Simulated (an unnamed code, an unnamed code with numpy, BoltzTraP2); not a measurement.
## NaAgBr2 (invented, alpha-NaFeO2 type): polar coupling, polarons and model mobilities

Aim: how strongly do carriers in NaAgBr2 (invented, alpha-NaFeO2 type) couple to the lattice, and what mobility can be expected? The cell was relaxed beforehand at this level; its volume lies 13.6 % under that of the starting entry.

Main program and level: unnamed code; DFT PBEsol, scalar-relativistic, plane waves, PAW.

### 1. Set-up

The structure is trigonal, space group R-3m (No. 166). The conventional cell has a = 4.144 Å, b = 4.144 Å, c = 19.685 Å, α = 90.00°, β = 90.00°, γ = 120.00°. Nearest to Na lie 6 Br at 2.95 Å. Ag has 6 Br at 2.85 Å nearest. Br has 3 Ag at 2.85 Å and 3 Na at 2.95 Å nearest. Farther neighbours and most contacts between anions are not listed.

### 2. Tight relaxation

The runs that follow take small differences, which need a base closer to rest than an ordinary relaxation gives.

input.yaml reads:

```yaml
crystal:
  lattice:
    - [2.0719596399, 1.1962464559, 6.5616492657]
    - [-2.0719596399, 1.1962464559, 6.5616492657]
    - [0.0, -2.3924929117, 6.5616492657]
  atoms:
    - { symbol: Na, position: [1.0, 0.0, 0.0] }
    - { symbol: Ag, position: [0.5, 0.5, 0.5] }
    - { symbol: Br, position: [0.2453352036, 0.2453352036, 0.2453352036] }
    - { symbol: Br, position: [0.7546647964, 0.7546647964, 0.7546647964] }
kpoints:
  mp_grid: { grid: [9, 9, 9] }
hamiltonian:
  xc: pbesol
scf:
  occupations: { method: fixed }
output:
  forces: true
  stress: true
  eigenvalues: true
relax:
  adjacent_minimum: "off"
  f_tol: 0.001
  max_steps: 60
  cell: { stress_tol: 0.01 }
```

Run with:

```bash
dft run input.yaml --threads 2 --pin off --max-ram 5120MiB --backend cpu --events-out ev --progress --plain --runs-dir out
```

Numbers of over 12 decimals in the logs are rounded to 6 here.

The log of the run:

```text
[...]
cell:  # Å, volume = 97.5812 Å³
    - [2.071960, 1.196246, 6.561649]
    - [-2.071960, 1.196246, 6.561649]
    - [0.0, -2.392493, 6.561649]
  atoms:
    - { symbol: Na, position: [1.0, 0.0, -5.551115123125783e-17] }
    - { symbol: Ag, position: [0.5, 0.5, 0.500000] }
    - { symbol: Br, position: [0.245335, 0.245335, 0.245335] }
    - { symbol: Br, position: [0.754665, 0.754665, 0.754665] }
[key lines of the parts left out:]
SCF converged after 6 iterations
Free energy (F): -14474.673967 eV
Fermi energy:    5.171545 eV
P = ⅓ Tr σ = 0.0020 GPa (0.020 kbar)
```

Wall time 10 s (2 threads of Intel Xeon Platinum 8488C (Sapphire Rapids), shared host); peak memory 0.54 GiB.

Little changed from the start: no atom moved by 0.005 Å and no cell edge by 0.1 %.

This step gave:

```yaml
free_energy: -14474.6740 eV
pressure: 0.001995 GPa
energy_per_atom: -3618.6685 eV
volume_per_atom: 24.40 Å³
vbm_k: 0.4444, 0.4444, 0.4444
cbm_k: 0, 0, 0
gap_on_the_ground_state_mesh: 2.001 eV
direct_gap_on_the_ground_state_mesh: 2.107 eV
```

### 3. Effective masses

Central differences along 13 directions give the curvature at each extremum. Two step lengths are used, which the caption names.

input.yaml, the sections that differ from step 2:

```yaml
scf:
  occupations: { method: gaussian, width: 0.01 }
  n_extra_bands: 10
output:
  eigenvalues: true
  eigenstates:
    kpoints:
      - [0.0, 0.0, 0.0]
      - [0.002638101, -0.002638101, 0.0]
      - [0.001523108, 0.001523108, -0.003046217]
      - [0.008354551, 0.008354551, 0.008354551]
      - [0.002942419, -0.000788419, -0.002154]
      - [0.000788419, -0.002942419, 0.002154]
      - [0.007772979, 0.004042141, 0.00590756]
      - [-0.004042141, -0.007772979, -0.00590756]
      [... 151 more points cut here ...]
checkpoint:
  read: start.run
  write: ck
  compress: false
  write_wavefunctions: false
  write_every: 100000
# crystal, kpoints, hamiltonian: as in step 2
# relax: removed
```

The log of the run:

```text
Warning: checkpoint.read: basis.xc_grid differs: saved 2, current 1 (points along each axis for each point of the dense box; where the key is left out runs that use forces, runs that use the stress, dielectric runs by a finite field, finite-displacement phonons, runs of phonons.displacement_patterns under a GGA or a meta-GGA, phonons by method: dfpt, dielectric runs by the response, runs on support functions, runs on [...]
[...]
--- Band table (eV; the first three rows and the last of 85) ---
  k-point 0: bands = [... 17 lower, 3.8585, 4.0276, 5.0651, 5.0651, 7.1726, 9.5513, 12.6582, 12.6582, ... 6 higher]
  k-point 1: bands = [... 17 lower, 3.8843, 3.9587, 4.8980, 5.0160, 7.6974, 9.9801, 11.8887, 12.8979, ... 6 higher]
  k-point 2: bands = [... 17 lower, 3.7305, 3.8452, 4.7052, 4.9380, 8.7323, 10.5630, 11.4691, 13.1503, ... 6 higher]
  k-point 84: bands = [... 17 lower, 3.7553, 3.9213, 4.8791, 5.1332, 8.9356, 9.7826, 12.3902, 12.5814, ... 6 higher]
[key lines of the parts left out:]
SCF converged after 2 iterations
Free energy (F): -14474.674011 eV
Fermi energy:    6.172119 eV
```

Elapsed: 11 s, on 2 threads; peak memory 0.53 GiB.

This step gave:

```
gap                             : 1.998 eV
least direct gap at the extrema : 2.107 eV
```

Principal masses from central differences at 0.008 and 0.03 1/Å; none where several bands meet, where no mass tensor could be fitted or where the gap at the point is too small for a parabola. Band extrema:

```csv
band,point,k1,k2,k3,valleys in the zone,degeneracy,E - E_VBM (eV),direct gap there (eV),m1 (m_e),m2 (m_e),m3 (m_e),DOS mass of one valley (m_e),conductivity mass (m_e),non-parabolicity (1/eV)
conduction,Γ,0,0,0,1,1,1.998,2.107,0.249,0.249,0.252,0.25,0.25,-
valence,T,-0.5,-0.5,-0.5,1,2,0,3.521,-,-,-,-,-,-
valence,F,0,-0.5,-0.5,3,1,-0.0736,3.443,0.604,2.22,8.63,2.26,1.35,-
```

The refined gap is 1.998 eV, 3 meV under the value on the ground-state mesh, which misses an extremum.

### 4. Deformation potentials

Levels of different cells share no zero. Differences between bands need none; single edges are taken against a deep semicore band.

This step: DFT PBEsol, scalar-relativistic, plane waves, PAW (unnamed code with numpy post-processing).

This step gave:

| Quantity | Value |
| --- | --- |
| modulus for uniform scaling (Voigt) | 32.7 GPa |
| conduction volume potential | -3.437 eV, from the deepest semicore band |
| valence volume potential | -1.8 eV, from the deepest semicore band |
| longitudinal constants | 48.6, 48.6, 40.8 GPa, along x, y and z of the run's Cartesian frame, ions relaxed |
| effective acoustic potentials | 3.47, 2.06 eV, electrons and holes, as the scattering model takes them: the volume part, with a shear part where a uniaxial potential or b and d were obtained; below cubic symmetry the r.m.s. over the strain directions that were run, each counted once |
| bulk modulus | 32.4 GPa |
| volume deformation potential of the gap | -1.638 eV, dE_gap/dlnV |
| pressure coefficient of the gap | 50.5 meV/GPa |

Central differences at +-0.005; hydro per unit volume strain; mean over a degenerate set; potential at the nuclei: smooth potential under a Gaussian of 0.2 Å, mean over atoms; neither reference gives absolute potentials. Deformation, by row:

```csv
strain,band,point,kx (Å⁻¹),ky (Å⁻¹),kz (Å⁻¹),"dE/d(strain), from the electrostatic potential at the nuclei (eV)",the same from the deepest semicore band (eV),lowest branch less the mean (eV),highest branch less the mean (eV)
hydro,conduction,Γ,0,0,0,-,-3.437,-,-
hydro,valence,T,0,0,-0.479,-,-1.8,0,0
xx,conduction,Γ,0,0,0,-,-3.354,-,-
xx,valence,T,0,0,-0.479,-,-1.69,-1.36,1.36
zz,conduction,Γ,0,0,0,-,-3.583,-,-
zz,valence,T,0,0,-0.479,-,-1.951,0,0
```

One per cent more volume, by uniform scaling, moves the gap of 2.00 eV by -16 meV.

### 5. Zone-centre phonons and dielectric response

The response to fields and displacements at Γ gives ε∞, the Born charges and the optical modes.

This step: DFT PBEsol, scalar-relativistic, plane waves, PAW (unnamed code).

input.yaml, the sections that differ from step 3:

```yaml
scf:
  occupations: { method: fixed }
output:
  eigenvalues: true
phonons:
  method: dfpt
  dielectric: true
  rigid_motions: translations
# crystal, kpoints, hamiltonian: as in step 3
# checkpoint: removed
```

The log of the run:

```text
[...]
Crystal: 4 atoms, lattice volume = 97.581 Å³
Basis set: ecut = 420 eV, 1887 PW (Γ), exchange–correlation on 96×96×96 points (8 copies of the dense FFT grid, shifted against one another)
Bands: 26, of which v1, the nominal top of the filled ones, is band 21 counted from 1 (20 counted from 0)
Symmetry: 12 space group operations
k-points: 205 of 729 (irreducible under 2 space group operations, time reversal used)
[...]
optical modes at Γ + LO–TO along q̂ = [1.0000, 0.0000, 0.0000]:
      ω (cm⁻¹)  modes    IR ((D/Å)²/amu)
[...]
optical modes at Γ + LO–TO along q̂ = [0.0000, 1.0000, 0.0000]:
      ω (cm⁻¹)  modes    IR ((D/Å)²/amu)
[...]
optical modes at Γ + LO–TO along q̂ = [0.0000, 0.0000, 1.0000]:
      ω (cm⁻¹)  modes    IR ((D/Å)²/amu)
[...]
99.16      1             0.2861
        121.09      1             0.0000
        133.67      2             4.2674
        197.98      1             2.9080
[key lines of the parts left out:]
SCF converged after 9 iterations
Free energy (F): -14474.673967 eV
Fermi energy:    5.171544 eV
```

Run time: 5.8 min. Hardware: 2 threads; peak memory 2.3 GiB.

Numbers from this step:

| Quantity | Value |
| --- | --- |
| point group | -3m |

ε∞:

```
4.29 0.00 0.00
0.00 4.29 0.00
0.00 0.00 3.92
```

ε₀ (ions relaxed, fixed cell):

```
9.57 0.00 0.00
0.00 9.57 0.00
0.00 0.00 9.25
```

Born charge (rows field, columns displacement) (e), principal values of the symmetric part by kind of site:

```csv
atom,atoms with these values,low,middle,high,mean
Na1,1,1.15,1.15,1.45,1.25
Ag2,1,1.00,1.49,1.49,1.33
Br3,2,-1.32,-1.32,-1.23,-1.29
```

In full for Br3:

```
-1.32  0.00  0.00
 0.00 -1.32  0.00
 0.00  0.00 -1.23
```

Transverse modes. Infrared lines, with heights relative to the strongest:

```csv
position (cm⁻¹),label,"IR intensity ((D/A)^2/amu), degenerate modes summed, relative"
62,Eg,0.0
74,Eu,32
82,A2u,24
121,A1g,0.0
134,Eu,100
157,A2u,51
```

No LO-TO term; unit eigenvectors of the mass-weighted matrix. Modes at Γ, with each element's share of the kinetic energy:

```csv
mode,frequency (cm⁻¹),symmetry,Na %,Ag %,Br %
1,0.0,-,8,37,55
2,0.0,-,8,37,55
3,0.0,-,8,37,55
4,61.9,Eg,0,0,100
5,61.9,Eg,0,0,100
6,74.4,Eu,6,63,31
7,74.4,Eu,6,63,31
8,81.5,A2u,0,58,41
9,121.1,A1g,0,0,100
10,133.7,Eu,86,0,14
11,133.7,Eu,86,0,14
12,156.7,A2u,92,5,4
```

Displacements in mode 4 (61.9 cm⁻¹), the largest set to 1:
```
Na1  0.00  0.00  0.00
Ag2  0.00  0.00  0.00
Br3  0.05  1.00  0.00
Br4 -0.05 -1.00  0.00
```

Displacements in mode 8 (81.5 cm⁻¹), the largest set to 1:
```
Na1  0.00  0.00  0.12
Ag2  0.00  0.00  1.00
Br3  0.00  0.00 -0.69
Br4  0.00  0.00 -0.69
```

The ions raise the dielectric constant from 4.17 to 9.46, as means over the axes. At Γ itself the modes leave out the LO-TO term; with it the longitudinal polar modes lie above their transverse partners.

### 6. Models fed with these numbers

The masses and dielectric data now enter closed formulas: Feynman's polaron for polar coupling, and, with the potentials and the stiffness, relaxation times for acoustic, polar and impurity scattering.

This step: DFT PBEsol, scalar-relativistic, plane waves, PAW (unnamed code with numpy post-processing).

This step gave:

```yaml
electron_hydrogenic_level: 38.1 meV, effective-mass donor or acceptor, conductivity mass and static constant
electron_bohr_radius: 20 Å
```

Parabolic valleys; elastic rates added, polar scattering with in-scattering (Rode's ladder). Electrons at 300 K, model:

```csv
n = N_ionised (cm^-3),mobility (cm²/Vs),|S| (uV/K),conductivity (S/cm),power factor (uW/cm K²)
1.00e15,94.7,914,0.0152,0.0127
1.00e16,94.1,716,0.151,0.0773
1.00e17,91.2,522,1.46,0.398
1.00e18,84.7,334,13.6,1.51
1.00e19,86.8,158,139,3.46
1.00e20,102,45,1630,3.34
```

Isotropic Froehlich model, one effective LO mode; binding, v, w, mass and radius near 0 K, while the mobility takes v and w at 300 K. Polarons, by row:

```csv
carrier,Froehlich alpha,alpha hw (meV),Feynman binding energy (meV),v,w,model mass v²/w² (band masses),radius (Å),Hellwarth mobility at 300 K (cm²/Vs)
electron,1.73,35.6,36.6,3.16,2.71,1.36,51.7,68.1
hole,5.69,117,131,4.45,1.9,5.48,7.51,0.979
```

300 K, model. Table of mobility, electron, mobility by carriers:

```csv
carriers (cm^-3),"mobility, electron, mobility (cm²/Vs)"
1.0e15,94.7
1.0e16,94.1
1.0e17,91.2
1.0e18,84.7
1.0e19,86.8
1.0e20,102
```

Models at n = N_ionised = 1e16 cm^-3; no intervalley or optical deformation scattering. Electron mobility against temperature; values in cm²/Vs:

```csv
temperature (K),Hellwarth polaron,acoustic,polar optical,impurity,total
100,220,38700,626,12200,528
150,123,21100,238,19200,224
200,92.1,13700,149,26800,144
300,68.1,7470,96.2,43500,94.1
400,57.5,4850,77.8,61800,76
500,51.1,3470,68,81600,66.1
700,43.3,2100,56.7,1.2e5,54.6
```

Models at n = N_ionised = 1e16 cm^-3; no intervalley or optical deformation scattering. Table of hole mobility, Hellwarth polaron by temperature:

```csv
temperature (K),"hole mobility, Hellwarth polaron (cm²/Vs)"
100,2.44
150,1.38
200,1.12
300,0.979
400,0.933
500,0.905
700,0.862
```

Formulas: α = (e²/4πε₀ħ)(1/ε∞ − 1/ε₀)√(m/2ħω) with the density-of-states mass of one valley; Feynman's variational v and w at temperature (Ōsaka), with Hellwarth's mobility on the conductivity mass; acoustic rate ∝ D² kT g(E)/C; Brooks–Herring impurities; elastic rates added at each energy, and the polar term solved with its in-scattering on Rode's ladder of energies E ± ħω; hydrogenic level 13.6 eV · m/ε₀² on the conductivity mass. The relaxation-time rows were computed again from the same inputs, since a first pass had left out the in-scattering and read low.

The models took:

| Property | Result |
| --- | --- |
| masses from | DFT PBEsol, scalar-relativistic, plane waves, PAW  |
| coupling from | DFT PBEsol, scalar-relativistic, plane waves, PAW  |
| ε∞ | 4.166  |
| ε static | 9.459  |
| LO energy | 20.58 meV, effective (Hellwarth-Biaggio B) |
| longitudinal modulus | 46 GPa |
| potential reference | deepest semicore band  |
| electron DOS mass | 0.25 m_e, one valley and band |
| electron conductivity mass | 0.25 m_e |
| electron valleys or bands | 1  |
| electron deformation potential | 3.47 eV (0.5 at least) |
| hole DOS mass | 2.71 m_e, one valley and band |
| hole conductivity mass | 2.24 m_e |
| hole valleys or bands | 2  |

### 7. Outcome

```yaml
electron_polaron: α = 1.73, binding 36.6 meV, Hellwarth mobility (polar modes) 68.1 cm²/Vs at 300 K
hole_polaron: α = 5.69, binding 131 meV, Hellwarth mobility (polar modes) 0.979 cm²/Vs at 300 K
electron_mobility_model_300_k_1e17_cm_minus3: 91.2 cm²/Vs
electron_hydrogenic_level: 38.1 meV, effective-mass donor or acceptor, conductivity mass and static constant
electron_bohr_radius: 20 Å
```

What this shows: The relaxation-time mobilities include in-scattering, computed again from the inputs after a first pass without it. Both carriers couple with intermediate strength, and form large polarons of raised mass. No relaxation-time mobility is given for the hole: its polar coupling is too strong for a scattering picture. The continuum model cannot tell whether a carrier traps itself on a few atoms, as holes do in many halides and oxides. Two models stand side by side: the polaron model dresses the carrier and counts polar modes alone, while the relaxation-time model keeps the bare mass and adds acoustic and impurity scattering, so their mobilities need not agree. Hellwarth's formula also reads low where kT is well under the phonon energy, by about 3kT/2ħω. For electrons at 300 K and 1e16 cm⁻³ the polar optical scattering limits the model's mobility. These are closed-form models on parabolic, isotropic bands, good for trends. They leave out intervalley, optical deformation and piezoelectric scattering, so where polar coupling is weak the mobilities can be several times too high, for holes up to ten times. Semilocal functionals usually give gaps that are too small, and light masses that are too light along with them. Spin–orbit coupling is left out, which can shift and split bands of the heavier elements. The structure was built on a prototype and is not known to exist; its stability against other structures was not tested.

[Launcher and loader lines and one remark on files are left out of these logs.]

[Logs are printed without paths, hosts, clocks, repeated set-up lines and the standing remarks that a program may print on its own settings, such as how far it seeks lower states.]

[Hosts, paths, dates, database ids (printed as entryN), source tags and the programs' standing remarks are cut or masked in the printed files.]
